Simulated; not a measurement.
# Simulated STM of Pt(321), part 2 of 2

What would an STM show on Pt(321) at several biases?

Plane-wave DFT, PBE-D3(BJ), built-in PAW (the session's first sound run).

So far, work function, upper face (eV): step 2 (relaxing the slab) 5.37; step 3 (images and spectra) 5.36.

## 4. Another functional: hamiltonian.xc = "lda"

This step: plane-wave DFT, LDA, built-in PAW; Tersoff-Hamann images, but for the change named below.

The geometry is kept and the functional is LDA; other changes against the main runs: but for the change named below files and no dispersion term, which doesn't act on the electrons.

Input file input.yaml:

```yaml
crystal:
  lattice:
    - [4.8009999, 0.0, 0.0]
    - [-1.6003333, 5.98789891, 0.0]
    - [0.0, 0.0, 25.9051445805]
  atoms:
    - { symbol: Pt, position: [0.28571429, 0.35714286, 0.3281201529] }
    - { symbol: Pt, position: [0.71428571, 0.14285714, 0.3483413114] }
    - { symbol: Pt, position: [0.14285714, 0.92857143, 0.3685624698] }
    - { symbol: Pt, position: [0.57142857, 0.71428571, 0.3887836283] }
    - { symbol: Pt, position: [0.0, 0.5, 0.4090047868] }
    - { symbol: Pt, position: [0.42857143, 0.28571429, 0.4292259453] }
    - { symbol: Pt, position: [0.8557958076, 0.0691272913, 0.4509516811] }
    - { symbol: Pt, position: [0.2867219089, 0.8531143323, 0.4712520918] }
    - { symbol: Pt, position: [0.7188084457, 0.6358559938, 0.4907824096] }
    - { symbol: Pt, position: [0.142001927, 0.4215794742, 0.512284651] }
    - { symbol: Pt, position: [0.5689692852, 0.2131583545, 0.5320164067] }
    - { symbol: Pt, position: [0.0002576473, -0.0035392512, 0.5517043925] }
    - { symbol: Pt, position: [0.4319725664, 0.7762644725, 0.569831102] }
    - { symbol: Pt, position: [0.8703175171, 0.5612141184, 0.5960171897] }
    - { symbol: Pt, position: [0.2930436282, 0.358452539, 0.6191240892] }
    - { symbol: Pt, position: [0.7209886953, 0.1469664084, 0.6344419385] }
    - { symbol: Pt, position: [0.1528463494, 0.9325639496, 0.6516584807] }
    - { symbol: Pt, position: [0.58201194, 0.7303860396, 0.6674719118] }
kpoints:
  mp_grid: { grid: [14, 10, 1] }
hamiltonian:
  xc: lda
scf:
  occupations: { method: fermi_dirac, width: 0.05 }
  convergence: { dr2_threshold: 1.0e-09 }
  n_extra_bands: 34
efield:
  axis: 3
  dipole_correction: true
  ramp_position: 0.97
  ramp_width: 0.06
output:
  band_densities: [{ e_range: [-0.5, 0] }, { e_range: [0, 0.5] }]
  write_potential: true
  write_density: true
  volumetric_format: npy
```

On the command line:

```sh
> dft run input.yaml --threads 8 --pin off --max-ram 12288MiB --backend cpu --events-out ev --progress --plain --runs-dir out
```

Wall time 5.2 min (8 threads of Arm Neoverse V2, shared host); peak memory 9.2 GiB.

Numbers from this step:

| Property | Result |
| --- | --- |
| energy at zero smearing | -220400.4599 eV |
| work function, upper face | 5.747 eV |
| work function, lower face | 5.685 eV |
| dipole along the normal | -0.009793 e·Å |
| decay constant at -0.5 V | 1.352 Å⁻¹ |
| decay constant at +0.5 V | 1.261 Å⁻¹ |
| step between the vacuum levels | 0.06164 eV |

Tip height over the top atom over a1 and a2. Constant current at the density 2.234e-04 e/Å^3, sample bias -0.5 V.

Values in Å, 12 rows by 16 columns, each cell a mean:
```
2.55 2.59 2.61 2.62 2.61 2.58 2.56 2.56 2.58 2.60 2.61 2.61 2.58 2.55 2.52 2.52
2.60 2.61 2.62 2.63 2.63 2.65 2.68 2.72 2.77 2.80 2.81 2.79 2.76 2.71 2.65 2.61
2.56 2.55 2.56 2.59 2.63 2.69 2.76 2.82 2.88 2.90 2.90 2.88 2.83 2.76 2.68 2.61
2.43 2.42 2.44 2.51 2.59 2.69 2.77 2.84 2.89 2.91 2.90 2.86 2.80 2.71 2.61 2.51
2.21 2.20 2.27 2.38 2.50 2.62 2.71 2.77 2.82 2.82 2.80 2.75 2.67 2.56 2.44 2.31
1.89 1.92 2.04 2.19 2.34 2.46 2.55 2.61 2.64 2.64 2.60 2.54 2.44 2.31 2.15 1.99
1.63 1.66 1.78 1.94 2.08 2.20 2.29 2.34 2.36 2.35 2.30 2.22 2.11 1.98 1.84 1.71
1.61 1.59 1.65 1.75 1.85 1.93 1.99 2.03 2.04 2.03 2.01 1.97 1.92 1.86 1.78 1.69
1.72 1.71 1.75 1.82 1.88 1.91 1.92 1.92 1.92 1.94 1.96 1.97 1.96 1.93 1.87 1.80
1.93 2.00 2.07 2.13 2.15 2.15 2.12 2.07 2.04 2.04 2.05 2.05 2.04 2.00 1.95 1.91
2.22 2.30 2.37 2.40 2.40 2.37 2.32 2.26 2.20 2.17 2.17 2.16 2.13 2.11 2.09 2.13
2.45 2.50 2.54 2.56 2.55 2.52 2.47 2.43 2.40 2.40 2.41 2.40 2.38 2.36 2.35 2.38
```
Columns: a1 from 0 to 0.944; rows upwards: a2 from 0 to 0.978.

Tip height over the top atom over a1 and a2. Constant current at the density 2.812e-04 e/Å^3, sample bias +0.5 V.

Ten even steps from '0' (1.61 Å) to '9' (2.97 Å):
```
666666666677777666
666666667778887776
666666777888888877
666667788899998877
666667788999999877
665667789999999877
555567789999999876
544566789999998766
434456788999988765
323356778888877654
112345677787766532
001234566666654321
000123455555543210
000012334444332110
000011223332222110
000011122222222111
111111112222222221
112222222222233222
223333333333333332
334444443333444333
444555544444444444
555555555555555555
566666666666666665
```
Columns: a1 from 0 to 0.944; rows upwards: a2 from 0 to 0.978.

The work function comes to 5.75 eV, +0.38 eV from the first level.

## 5. Another functional: hamiltonian.xc = "r2scan"

This step: plane-wave DFT, r2SCAN, built-in PAW; Tersoff-Hamann images, but for the change named below.

The geometry is kept and the functional is r2SCAN; other changes against the main runs: but for the change named below files, cutoff 420 → 500 and no dispersion term, which doesn't act on the electrons.

input.yaml: that of step 4 with these lines changed.

```diff
@@ -27,3 +27,3 @@
 hamiltonian:
-  xc: lda
+  xc: r2scan
 scf:
```

Wall time 13 min (8 threads); peak memory 11 GiB; 1.8 h of CPU time.

Numbers from this step:

```
energy at zero smearing        : -225654.7589 eV
work function, upper face      : 5.401 eV
work function, lower face      : 5.335 eV
dipole along the normal        : -0.01045 e·Å
decay constant at -0.5 V       : 1.335 Å⁻¹
decay constant at +0.5 V       : 1.228 Å⁻¹
step between the vacuum levels : 0.06580 eV
```

Tip height over the top atom over a1 and a2. Constant current at the density 1.940e-04 e/Å^3, sample bias -0.5 V.

Values in Å, 12 rows by 16 columns, each cell a mean:
```
2.58 2.61 2.63 2.64 2.63 2.61 2.60 2.60 2.63 2.65 2.67 2.66 2.63 2.59 2.56 2.55
2.61 2.62 2.63 2.63 2.64 2.66 2.70 2.74 2.79 2.82 2.83 2.82 2.78 2.72 2.67 2.62
2.55 2.54 2.55 2.58 2.63 2.69 2.76 2.82 2.88 2.90 2.90 2.88 2.83 2.76 2.67 2.60
2.41 2.40 2.43 2.49 2.57 2.67 2.75 2.82 2.88 2.89 2.88 2.85 2.78 2.69 2.59 2.49
2.19 2.18 2.25 2.35 2.47 2.58 2.68 2.74 2.79 2.80 2.78 2.72 2.64 2.54 2.41 2.28
1.88 1.91 2.01 2.16 2.30 2.42 2.51 2.57 2.61 2.61 2.57 2.50 2.41 2.27 2.12 1.98
1.66 1.68 1.78 1.92 2.05 2.17 2.25 2.31 2.33 2.32 2.27 2.19 2.09 1.97 1.84 1.73
1.66 1.63 1.67 1.76 1.85 1.92 1.98 2.01 2.03 2.02 2.00 1.98 1.94 1.89 1.82 1.74
1.76 1.75 1.79 1.86 1.92 1.94 1.95 1.95 1.96 1.98 2.00 2.01 2.00 1.97 1.91 1.83
1.96 2.03 2.11 2.17 2.19 2.19 2.16 2.11 2.08 2.08 2.08 2.08 2.07 2.03 1.98 1.94
2.24 2.32 2.39 2.42 2.43 2.40 2.35 2.29 2.23 2.20 2.19 2.17 2.15 2.12 2.11 2.15
2.46 2.52 2.56 2.57 2.56 2.53 2.49 2.44 2.41 2.41 2.41 2.40 2.38 2.36 2.36 2.39
```
Columns: a1 from 0 to 0.944; rows upwards: a2 from 0 to 0.958.

Tip height over the top atom over a1 and a2. Constant current at the density 2.863e-04 e/Å^3, sample bias +0.5 V.

Ten even steps from '_' (1.64 Å) to '@' (2.96 Å):
```
******************##############****
************########%%%%%%%%%%####**
**********######%%%%%%@@@@%%%%%%####
**********####%%%%@@@@@@@@@@@@%%####
**********####%%@@@@@@@@@@@@@@%%####
**********####%%@@@@@@@@@@@@@@%%####
++++++++**####%%@@@@@@@@@@@@%%%%##**
++====++****##%%@@@@@@@@@@@@%%##****
========++**##%%%%@@@@@@@@%%%%##**++
------==++**####%%%%%%%%%%####**++==
::::::--==++**######%%######**++==--
......::--==++****####****++++==::..
______..::--==++++****++++==--::..__
______..::::--============--::....__
________..::::----------::::::..____
________....::::::::::::::::......__
________........::::::::::::::::....
..........::::::::::::::::::::::::..
::::::::::::::::::::::::------::::::
::--------------------------------::
----==============----========------
====++++++++++======================
++++++++++++++++++++++++++++++++++++
++********************************++
```
Columns: a1 from 0 to 0.944; rows upwards: a2 from 0 to 0.958.

The work function comes to 5.40 eV, +0.04 eV from the first level.

## 6. A changed input

This step: plane-wave DFT, PBE-D3(BJ), built-in PAW; Tersoff-Hamann images.

A run with a changed input: it repeats the earlier run that gave the images with kpoints.mp_grid.grid from [14, 10, 1] to [4, 3, 1]; its output block differs too.

input.yaml: that of step 5 with these lines changed.

```diff
@@ -25,5 +25,6 @@
 kpoints:
-  mp_grid: { grid: [14, 10, 1] }
+  mp_grid: { grid: [4, 3, 1] }
 hamiltonian:
-  xc: r2scan
+  xc: pbe
+  dispersion: d3bj
 scf:
```

Run time: 33 s. Hardware: 8 threads; peak memory 4.2 GiB.

```tsv
quantity	this run	earlier run	difference
work function, upper face (eV)	5.372	5.365	0.0069
work function, lower face (eV)	5.317	5.307	0.010
dipole along the normal (e·Å)	-0.008617	-0.009165	5.5e-4
decay constant at -0.5 V (Å⁻¹)	1.304	1.304	-8.6e-5
corrugation at -0.5 V, setpoint from 2.5 Å (Å)	1.386	1.399	-0.013
decay constant at +0.5 V (Å⁻¹)	1.220	1.207	0.013
corrugation at +0.5 V, setpoint from 2.5 Å (Å)	1.338	1.412	-0.075
```

What moves beyond 0.01 in its unit (for the dipole 0.5 % and 5e-5 e·Å, for corrugations under 0.1 Å a tenth of their size): dipole along the normal (+0.000547 e·Å), corrugation at +0.5 V, setpoint from 2.5 Å (-0.0746 Å), decay constant at +0.5 V (+0.013 Å⁻¹), corrugation at -0.5 V, setpoint from 2.5 Å (-0.0129 Å) and work function, lower face (+0.0104 eV).

The change shows in the results, which are not taken further.

## 7. Summary of results

| Property | Result |
| --- | --- |
| work function | 5.36 eV |
| filled states, sample bias -0.1 V, setpoint the mean density at 4 Å | corrugation 0.96 Å, highest over Pt |
| filled states, sample bias -0.5 V, setpoint the mean density at 2.5 Å | corrugation 1.4 Å, highest over Pt |
| filled states, sample bias -0.5 V, setpoint the mean density at 4 Å | corrugation 0.86 Å, highest over Pt |
| filled states, sample bias -1 V, setpoint the mean density at 2.5 Å | corrugation 1.3 Å, highest over Pt |
| filled states, sample bias -1 V, setpoint the mean density at 4 Å | corrugation 0.81 Å, highest over Pt |
| empty states, sample bias +0.1 V, setpoint the mean density at 4 Å | corrugation 0.92 Å, highest over Pt |
| empty states, sample bias +0.5 V, setpoint the mean density at 2.5 Å | corrugation 1.4 Å, highest over Pt |
| empty states, sample bias +0.5 V, setpoint the mean density at 4 Å | corrugation 0.76 Å, highest over Pt |
| empty states, sample bias +1 V, setpoint the mean density at 2.5 Å | corrugation 1.2 Å, highest over Pt |
| empty states, sample bias +1 V, setpoint the mean density at 4 Å | corrugation 0.67 Å, highest over Pt |

What this shows: The bright spots lie over Pt in the filled states and over Pt in the empty states, with corrugations from 0.67 to 1.4 Å. Between 3 and 5 Å the density falls as exp(−2κz) with κ from 1.19 to 1.33 Å⁻¹, so the current drops by a factor of 11 to 14 per ångström. On this stepped face the corrugation is mostly the profile of the step. Windows of 0.1 eV or less hold few states of the mesh, so their images are sensitive to sampling. The Tersoff-Hamann model takes an s-wave tip and leaves out forces between tip and sample. Images nearer than 3 Å are at the edge of what it can describe. The in-plane cell was held at the value typed in, not relaxed. Spin-orbit coupling is left out, which matters for the bands of elements this heavy.

[Logs are printed without paths, hosts, clocks, repeated set-up lines and the standing remarks that a program may print on its own settings, such as how far it seeks lower states.]

[Hosts, paths, dates, database ids (printed as entryN), source tags and the programs' standing remarks are cut or masked in the printed files.]
